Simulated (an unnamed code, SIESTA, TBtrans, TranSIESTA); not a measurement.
## Green-function transport: H2 in line between two Nb chains (relaxed at zero bias, lead layers held)

Which level of theory is enough for the transmission of H2 in line between two Nb chains (relaxed at zero bias, lead layers held)? The current runs along the third cell vector; the first and last atoms are layers of the leads.

Main program and level: SIESTA 5.4.2, the unnamed code, TranSIESTA 5.4.2 and TBtrans 5.4.2; PBE, numerical atomic orbitals (DZP), PseudoDojo norm-conserving files converted to PSML; other levels are named step by step, in the first sound run; inputs show where later runs differ.

This is a report of a sequence of runs, with most program output left out.

### 1. The starting structure

The cell holds 14 atoms: 12 Nb and 2 H. Its edges and angles: a = 9.000 Å, b = 9.000 Å, c = 29.462 Å, α = 90.0°, β = 90.0°, γ = 90.0°. Regions: left electrode layer, 4 atoms (4 Nb); scattering region, 6 atoms (4 Nb and 2 H); right electrode layer, 4 atoms (4 Nb). Vacuum lies along a and b. The structure's axis is c.

### 2. Relaxing the channel

Contact distances set the coupling to the leads, so they are relaxed before any transport step; the lead layers are held so that they stay copies of the electrode cell.

The input, RELAX.fdf:

```
SystemLabel RELAX
NumberOfAtoms 14
NumberOfSpecies 2
%block ChemicalSpeciesLabel
  1 41 Nb
  2 1 H
%endblock ChemicalSpeciesLabel
LatticeConstant 1.0 Ang
%block LatticeVectors
  9.000000 0.000000 0.000000
  0.000000 9.000000 0.000000
  0.000000 0.000000 29.462000
%endblock LatticeVectors
AtomicCoordinatesFormat Ang
%block AtomicCoordinatesAndAtomicSpecies
  4.500000 4.500000 1.175000 1
  4.500000 4.500000 3.525000 1
  4.500000 4.500000 5.875000 1
  4.500000 4.500000 8.225000 1
  4.500000 4.500000 10.575000 1
  4.500000 4.500000 12.925000 1
  4.500000 4.500000 14.306000 2
  4.500000 4.500000 15.156000 2
  4.500000 4.500000 16.537000 1
  4.500000 4.500000 18.887000 1
  4.500000 4.500000 21.237000 1
  4.500000 4.500000 23.587000 1
  4.500000 4.500000 25.937000 1
  4.500000 4.500000 28.287000 1
%endblock AtomicCoordinatesAndAtomicSpecies
XC.Functional GGA
XC.Authors PBE
PAO.BasisSize DZP
PAO.EnergyShift 0.01 Ry
PAO.SplitNorm 0.15
Mesh.Cutoff 300 Ry
ElectronicTemperature 800 K
Spin non-polarized
MaxSCFIterations 100
SCF.MustConverge false
SCF.DM.Tolerance 0.0002
SCF.H.Tolerance 0.002 eV
SCF.Mixer.Method Pulay
SCF.Mixer.Weight 0.1
SCF.Mixer.History 10
WriteMullikenPop 1
%block kgrid.MonkhorstPack
  1 0 0 0.0
  0 1 0 0.0
  0 0 4 0.0
%endblock kgrid.MonkhorstPack
MD.TypeOfRun Broyden
MD.Steps 40
MD.MaxForceTol 0.05 eV/Ang
MD.MaxDispl 0.15 Ang
Geometry.Must.Converge false
WriteForces true
WriteMDXmol true
%block Geometry.Constraints
  atom [1 -- 4]
  atom [11 -- 14]
%endblock Geometry.Constraints
```

Command:

```
> OMP_NUM_THREADS=1 mpirun -n 4 siesta RELAX.fdf > relax.out
```

Step by step:

```
step  energy less that of the first step (eV)
   1                                   0.0000
   2                                  -2.2543
   3                                  -3.6218
   4                                  -3.7242
   5                                  -0.6380
   6                                  -3.7950
   7                                  -3.8261
   8                                  -3.8440
   9                                  -3.8446
  10                                  -3.8412
  11                                  -3.8429
  12                                  -3.8443
```

The atoms that moved most (Å):

```
atom     dx     dy      dz  length
 Nb6  0.000  0.000  -0.332   0.332
 Nb9  0.000  0.000   0.332   0.332
 Nb5  0.000  0.000  -0.043   0.043
Nb10  0.000  0.000   0.043   0.043
```

This step gave:

```
free energy                            : -20301.2372 eV
Fermi energy                           : -3.307 eV
orbitals                               : 238
largest force component on a free atom : 0.01510 eV/Å
geometry steps                         : 13
```

The path lists 12 of the run's 13 geometries; the energy of the last one is missing from the table. From the first geometry to the last the energy changes by -3.84 eV.

### 3. The same cell by plane waves

This step: PBE, plane waves with PAW; transmission by layers (unnamed code).

Plane waves have no basis tied to the atoms, so this run checks the orbital bases from outside. It uses PAW potentials and a periodic cell whose end atoms stand for the leads. Level: PBE, plane waves with PAW; transmission by layers.

The input, input.yaml:

```yaml
crystal:
  lattice:
    - [9.0, 0.0, 0.0]
    - [0.0, 9.0, 0.0]
    - [0.0, 0.0, 29.462]
  atoms:
    - { symbol: Nb, position: [0.5000000001, 0.5000000001, 0.0398818817] }
    - { symbol: Nb, position: [0.5000000001, 0.5000000001, 0.1196456453] }
    - { symbol: Nb, position: [0.5000000001, 0.5000000001, 0.1994094088] }
    - { symbol: Nb, position: [0.5000000001, 0.5000000001, 0.2791731723] }
    - { symbol: Nb, position: [0.4999999951, 0.5000000013, 0.3574797806] }
    - { symbol: Nb, position: [0.5000000009, 0.4999999992, 0.4274215491] }
    - { symbol: H, position: [0.5000000002, 0.4999999999, 0.4854983004] }
    - { symbol: H, position: [0.4999999989, 0.5000000002, 0.5145015359] }
    - { symbol: Nb, position: [0.5000000014, 0.4999999995, 0.572578273] }
    - { symbol: Nb, position: [0.5000000021, 0.5000000003, 0.6425202122] }
    - { symbol: Nb, position: [0.5000000001, 0.5000000001, 0.7208268279] }
    - { symbol: Nb, position: [0.5000000001, 0.5000000001, 0.8005905914] }
    - { symbol: Nb, position: [0.5000000001, 0.5000000001, 0.8803543549] }
    - { symbol: Nb, position: [0.5000000001, 0.5000000001, 0.9601181184] }
kpoints:
  mp_grid: { grid: [1, 1, 3] }
hamiltonian:
  xc: pbe
scf:
  occupations: { method: fermi_dirac, width: 0.05 }
output:
  transmission:
    leads: [[0, 1]]
    e_range: [-2.0, 2.0]
    de: 0.05
    kmesh: [1, 1]
    reduced_basis: true
  write_potential: true
  write_density: true
  volumetric_format: npy
```

Command:

```
> dft run input.yaml --threads 4 --pin off --max-ram 7168MiB --backend cpu --events-out ev --progress --plain --runs-dir out
```

Elapsed: 2.1 min, on 4 threads; peak memory 2.6 GiB.

This step gave:

* free energy: -54604.3833 eV
* transmission at the Fermi level: 1.102

One spin. Table of transmission by energy, zero at the Fermi level:

```
energy (eV)  transmission
      -2.00         0.844
      -1.85         0.840
      -1.70         0.779
      -1.60         0.622
      -1.45        0.0171
      -1.30         0.398
      -1.15         0.604
      -1.05         0.664
      -0.90         0.772
      -0.75         0.891
      -0.60         0.972
      -0.50          1.00
      -0.35          1.11
      -0.20          1.07
      -0.05          1.10
       0.00          1.10
       0.05          1.10
       0.20          1.09
       0.35          1.08
       0.50          1.06
       0.60          1.05
       0.75          1.04
       0.90          1.03
       1.05          1.03
       1.15          1.03
       1.30          1.06
       1.45          1.10
       1.60          1.13
       1.70          1.10
       1.75          1.23
       1.85         0.931
       2.00         0.961
```

One spin. The open channels of the lead by energy, zero at the Fermi level:

```
energy (eV)  open channels of the lead
     -2.000                          3
     -1.800                          3
     -1.600                          3
     -1.400                          4
     -1.200                          4
     -1.000                          4
     -0.800                          4
     -0.600                          4
     -0.400                          6
     -0.200                          6
      0.000                          6
      0.200                          6
      0.400                          6
      0.600                          6
      0.800                          6
      1.000                          6
      1.200                          6
      1.400                          6
      1.600                          6
      1.800                          4
      2.000                          2
```

The transmission at the Fermi level is 1.10.

The transmission at the Fermi level comes to 1.10.

### 4. Bulk run of the lead

This step: PBE, numerical atomic orbitals (DZP), PseudoDojo norm-conserving files converted to PSML; periodic bulk run (SIESTA 5.4.2).

System of this step: principal layer of the lead. The cell holds 4 atoms: 4 Nb. Its edges and angles: a = 9.000 Å, b = 9.000 Å, c = 9.400 Å, α = 90.0°, β = 90.0°, γ = 90.0°. Vacuum lies along a and b. The structure's axis is c.

The half-infinite leads enter through self-energies, which come from the Hamiltonian of one bulk principal layer. This run also gives the lead's Fermi level, to which the junction is matched.

The input, ELEC.fdf:

```
SystemLabel ELEC
NumberOfAtoms 4
NumberOfSpecies 2
%block ChemicalSpeciesLabel
  1 41 Nb
  2 1 H
%endblock ChemicalSpeciesLabel
LatticeConstant 1.0 Ang
%block LatticeVectors
  9.000000 0.000000 0.000000
  0.000000 9.000000 0.000000
  0.000000 0.000000 9.400000
%endblock LatticeVectors
AtomicCoordinatesFormat Ang
%block AtomicCoordinatesAndAtomicSpecies
  4.500000 4.500000 1.175000 1
  4.500000 4.500000 3.525000 1
  4.500000 4.500000 5.875000 1
  4.500000 4.500000 8.225000 1
%endblock AtomicCoordinatesAndAtomicSpecies
XC.Functional GGA
XC.Authors PBE
PAO.BasisSize DZP
PAO.EnergyShift 0.01 Ry
PAO.SplitNorm 0.15
Mesh.Cutoff 300 Ry
ElectronicTemperature 300 K
Spin non-polarized
MaxSCFIterations 200
SCF.MustConverge true
SCF.DM.Tolerance 0.0001
SCF.H.Tolerance 0.001 eV
SCF.Mixer.Method Pulay
SCF.Mixer.Weight 0.1
SCF.Mixer.History 10
WriteMullikenPop 1
%block kgrid.MonkhorstPack
  1 0 0 0.0
  0 1 0 0.0
  0 0 32 0.0
%endblock kgrid.MonkhorstPack
Diag.ParallelOverK true
TS.HS.Save true
TS.DE.Save true
```

Command:

```
> OMP_NUM_THREADS=1 mpirun -n 4 siesta ELEC.fdf > dzp.lead.out
```

Numbers from this step:

```yaml
free_energy: -6757.2223 eV
fermi_energy: -3.453 eV
orbitals: 76
largest_coupling_past_the_next_principal_layer: 0 eV
```

SIESTA lists orbital radii in bohr. The longest on the lead's atoms, 7.97 bohr, is 4.22 Å, so two such orbitals overlap up to 8.43 Å; the nearest atoms of layers two apart are 11.75 Å apart. The projectors of the pseudopotentials let the Hamiltonian reach a little farther than the overlap.

A principal layer may touch only the next one. The stored Hamiltonian has no element past the next layer.

### 5. Self-consistent junction, 0 V, case PBE, DZP

This step: PBE, numerical atomic orbitals (DZP), PseudoDojo norm-conserving files converted to PSML; open system by non-equilibrium Green functions (TranSIESTA 5.4.2).

System of this step: H2 in line between two Nb chains as built, then relaxed. The cell holds 14 atoms: 12 Nb and 2 H. Cell: a = 9.000 Å, b = 9.000 Å, c = 29.462 Å, α = 90.0°, β = 90.0°, γ = 90.0°. Regions: left electrode layer, 4 atoms (4 Nb); scattering region, 6 atoms (4 Nb and 2 H); right electrode layer, 4 atoms (4 Nb). Vacuum lies along a and b. The structure's axis is c.

Now the junction itself. A periodic cycle gives a start, then the density is found from Green functions with open boundaries, summed on a complex contour that starts below the deepest valence shell.

The input, DEV.fdf:

```
SystemLabel DEV
NumberOfAtoms 14
NumberOfSpecies 2
%block ChemicalSpeciesLabel
  1 41 Nb
  2 1 H
%endblock ChemicalSpeciesLabel
LatticeConstant 1.0 Ang
%block LatticeVectors
  9.000000 0.000000 0.000000
  0.000000 9.000000 0.000000
  0.000000 0.000000 29.462000
%endblock LatticeVectors
AtomicCoordinatesFormat Ang
%block AtomicCoordinatesAndAtomicSpecies
  4.500000 4.500000 1.175000 1
  4.500000 4.500000 3.525000 1
  4.500000 4.500000 5.875000 1
  4.500000 4.500000 8.225000 1
  4.500000 4.500000 10.532069 1
  4.500000 4.500000 12.592694 1
  4.500000 4.500000 14.303751 2
  4.500000 4.500000 15.158244 2
  4.500000 4.500000 16.869301 1
  4.500000 4.500000 18.929930 1
  4.500000 4.500000 21.237000 1
  4.500000 4.500000 23.587000 1
  4.500000 4.500000 25.937000 1
  4.500000 4.500000 28.287000 1
%endblock AtomicCoordinatesAndAtomicSpecies
XC.Functional GGA
XC.Authors PBE
PAO.BasisSize DZP
PAO.EnergyShift 0.01 Ry
PAO.SplitNorm 0.15
Mesh.Cutoff 300 Ry
ElectronicTemperature 300 K
Spin non-polarized
MaxSCFIterations 200
SCF.MustConverge true
SCF.DM.Tolerance 0.002
SCF.H.Tolerance 0.03 eV
TS.SCF.DM.Tolerance 0.0001
TS.SCF.H.Tolerance 2.205e-04 Ry
SCF.Mixer.Method Pulay
SCF.Mixer.Weight 0.1
SCF.Mixer.History 10
WriteMullikenPop 1
%block kgrid.MonkhorstPack
  1 0 0 0.0
  0 1 0 0.0
  0 0 6 0.0
%endblock kgrid.MonkhorstPack
%block TS.Elecs
  Left
  Right
%endblock TS.Elecs
%block TS.Elec.Left
  HS ELEC.TSHS
  DM-init bulk
  chemical-potential Left
  semi-inf-direction -A3
  electrode-position 1
  bulk true
  Eta 0.0001 eV
  Out-of-core true
  tbt.Out-of-core false
%endblock TS.Elec.Left
%block TS.Elec.Right
  HS ELEC.TSHS
  DM-init bulk
  chemical-potential Right
  semi-inf-direction +A3
  electrode-position end -1
  bulk true
  Eta 0.0001 eV
  Out-of-core true
  tbt.Out-of-core false
%endblock TS.Elec.Right
%block TS.ChemPots
  Left
  Right
%endblock TS.ChemPots
%block TS.ChemPot.Left
  mu V/2
  contour.eq
    begin
      C-Left
      T-Left
    end
%endblock TS.ChemPot.Left
%block TS.Contour.C-Left
  part circle
  from -80.0 eV + V/2 to -10 kT + V/2
  points 40
  method g-legendre
%endblock TS.Contour.C-Left
%block TS.Contour.T-Left
  part tail
  from prev to inf
  points 10
  method g-fermi
%endblock TS.Contour.T-Left
%block TS.ChemPot.Right
  mu -V/2
  contour.eq
    begin
      C-Right
      T-Right
    end
%endblock TS.ChemPot.Right
%block TS.Contour.C-Right
  part circle
  from -80.0 eV - V/2 to -10 kT - V/2
  points 40
  method g-legendre
%endblock TS.Contour.C-Right
%block TS.Contour.T-Right
  part tail
  from prev to inf
  points 10
  method g-fermi
%endblock TS.Contour.T-Right
TS.Elecs.Neglect.Principal true
TS.Contours.Eq.Pole 2.5 eV
%block TS.Contours.nEq
  neq
%endblock TS.Contours.nEq
%block TS.Contour.nEq.neq
  part line
  from -|V|/2 - 5 kT to |V|/2 + 5 kT
  delta 0.02 eV
  method mid-rule
%endblock TS.Contour.nEq.neq
SaveElectrostaticPotential true
DM.UseSaveDM true
SolutionMethod transiesta
TS.Voltage 0 eV
TS.SCF.dQ.Converge false
TS.Contours.nEq.Eta 0.005 eV
```

Command:

```
> OMP_NUM_THREADS=1 mpirun -n 4 siesta DEV.fdf > dzp.scf0.out
```

Numbers from this step:

```yaml
orbitals: 238
excess_charge_of_the_open_region: 0.0303 e
```

The open region is not held to a fixed charge; it ends 0.030 electron over neutrality, which can shift levels.

### 6. Transmission at zero bias, case PBE, DZP

This step: PBE, numerical atomic orbitals (DZP), PseudoDojo norm-conserving files converted to PSML; open system by non-equilibrium Green functions (TBtrans 5.4.2).

T(E) comes from the Green function of the saved Hamiltonian with both leads attached, energy by energy.

The input, TBT.fdf:

```
TS.Voltage 0 eV
%block TBT.k
  1 0 0 0.0
  0 1 0 0.0
  0 0 1 0.0
%endblock TBT.k
%block TBT.Contour.line
  from -2.0125 eV to 2.0125 eV
  delta 0.025 eV
  method mid-rule
%endblock TBT.Contour.line
TBT.T.Bulk true
TBT.DOS.Gf true
TBT.T.Eig 3
TBT.Elecs.Eta 0.0001 eV
TBT.DOS.A true
TBT.Current.Orb true
%include DEV.fdf
```

Command:

```
> OMP_NUM_THREADS=1 mpirun -n 4 tbtrans TBT.fdf > dzp.tbt0.out
```

This step gave:

| Item | Value |
| --- | --- |
| transmission at the Fermi level | 1.044 |
| open channels of the lead | 5.997 |
| conductance | 1.044 G₀ |
| thermopower | 0.1291 μV/K |

One spin. Table of transmission by energy, zero at the Fermi level:

```
energy (eV)  transmission
     -2.000         0.945
     -1.800         0.878
     -1.600         0.276
     -1.400         0.315
     -1.200         0.607
     -1.000         0.797
     -0.800         0.919
     -0.600         0.989
     -0.400          1.02
     -0.200          1.05
      0.000          1.04
      0.200          1.04
      0.400          1.04
      0.600          1.04
      0.800          1.04
      1.000          1.05
      1.200          1.06
      1.400          1.08
      1.600          1.12
      1.750          1.16
      1.800          1.09
      2.000         0.955
```

Mulliken DOS an atom, one spin over height of the atomic layer and energy from the Fermi level.

Ten even steps from '0' (0.00 states/eV) to '9' (2.30 states/eV), each cell a mean:
```
000000
320023
320023
220022
120021
130031
130031
030030
140041
150051
360063
680086
990099
120021
120021
120021
220022
220022
220022
320023
220022
220022
```
Columns: height of the atomic layer (Å) from 10.5 to 18.9 (not evenly spaced); rows upwards: energy from the Fermi level (eV) from -2 to 2.

One spin. The open channels of the lead by energy, zero at the Fermi level:

```
energy (eV)  open channels of the lead
     -2.000                       3.00
     -1.900                       3.00
     -1.800                       3.00
     -1.700                       3.00
     -1.600                       3.00
     -1.500                       3.99
     -1.400                       4.00
     -1.300                       4.00
     -1.200                       4.00
     -1.100                       4.00
     -1.000                       4.00
     -0.900                       4.00
     -0.800                       4.00
     -0.700                       4.00
     -0.600                       4.00
     -0.500                       4.00
     -0.400                       4.00
     -0.300                       5.99
     -0.200                       6.00
     -0.100                       6.00
      0.000                       6.00
      0.100                       6.00
      0.200                       6.00
      0.300                       6.00
      0.400                       6.00
      0.500                       6.00
      0.600                       6.00
      0.700                       6.00
      0.800                       6.00
      0.900                       6.00
      1.000                       6.00
      1.100                       6.00
      1.200                       6.00
      1.300                       6.00
      1.400                       6.00
      1.500                       6.00
      1.600                       6.00
      1.700                       5.99
      1.800                       5.98
      1.900                       2.00
      2.000                       2.00
```

Table of eigenchannel transmission by energy, zero at the Fermi level:

```
energy (eV)  channel 1  channel 2  channel 3
     -2.000      0.933    0.00644    0.00644
     -1.900      0.916    0.00632    0.00632
     -1.800      0.865    0.00629    0.00629
     -1.700      0.711    0.00633    0.00633
     -1.600      0.263    0.00643    0.00643
     -1.500     0.0157     0.0107    0.00659
     -1.400      0.294    0.00727    0.00679
     -1.300      0.458    0.00703    0.00703
     -1.200      0.586    0.00732    0.00732
     -1.100      0.689    0.00765    0.00765
     -1.000      0.773    0.00803    0.00803
     -0.900      0.841    0.00845    0.00845
     -0.800      0.893    0.00892    0.00892
     -0.700      0.932    0.00945    0.00945
     -0.600      0.960     0.0100     0.0100
     -0.500      0.979     0.0107     0.0107
     -0.400      0.991     0.0114     0.0114
     -0.300      0.997     0.0122     0.0122
     -0.200      1.000     0.0130     0.0130
     -0.100      1.000     0.0140     0.0140
      0.000      0.998     0.0151     0.0151
      0.100      0.994     0.0163     0.0163
      0.200      0.991     0.0176     0.0176
      0.300      0.987     0.0191     0.0191
      0.400      0.982     0.0208     0.0208
      0.500      0.978     0.0227     0.0227
      0.600      0.974     0.0248     0.0248
      0.700      0.970     0.0272     0.0272
      0.800      0.966     0.0300     0.0300
      0.900      0.962     0.0332     0.0332
      1.000      0.958     0.0369     0.0369
      1.100      0.955     0.0413     0.0413
      1.200      0.951     0.0465     0.0465
      1.300      0.947     0.0526     0.0526
      1.400      0.943     0.0601     0.0601
      1.500      0.939     0.0692     0.0692
      1.600      0.935     0.0806     0.0806
      1.700      0.931     0.0942     0.0942
      1.800      0.927     0.0689     0.0689
      1.900      0.923     0.0320     1.7e-8
      2.000      0.919     0.0360     2.2e-8
```

The conductance is 1.04 G0. The largest eigenchannels at the Fermi level pass 1.00, 0.015 and 0.015. By hand: With G0 = 2e²/h = 77.48 µS, G = 1.04 × 77.48 µS = 80.9 µS, a resistance of 12.4 kΩ.

### 7. Self-consistent junction, 0 V, case two zetas on s and p semicore shells

This step: PBE, numerical atomic orbitals (DZP), PseudoDojo norm-conserving files converted to PSML; open system by non-equilibrium Green functions (TranSIESTA 5.4.2).

Changed here: two zetas on s and p semicore shells. A second zeta on the semicore shells lowers the energy and can shift d bands. The electrode was run again at this level first.

Edit DEV.fdf of step 5 so:

```diff
@@ -48,2 +48,13 @@
 WriteMullikenPop 1
+%block PAO.Basis
+Nb 4
+  n=4 0 2
+    0.0 0.0
+  n=5 0 2 P 1
+    0.0 0.0
+  n=4 1 2
+    0.0 0.0
+  n=4 2 2
+    0.0 0.0
+%endblock PAO.Basis
 %block kgrid.MonkhorstPack
```

Command:

```
> OMP_NUM_THREADS=1 mpirun -n 4 siesta DEV.fdf > semicore.scf0.out
```

The open region is not held to a fixed charge; it ends 0.040 electron over neutrality, which can shift levels.

(Continued in part 2 of 2.)

[Logs are printed without paths, hosts, clocks, repeated set-up lines and the standing remarks that a program may print on its own settings, such as how far it seeks lower states.]

[Hosts, paths, dates, database ids (printed as entryN), source tags and the programs' standing remarks are cut or masked in the printed files.]
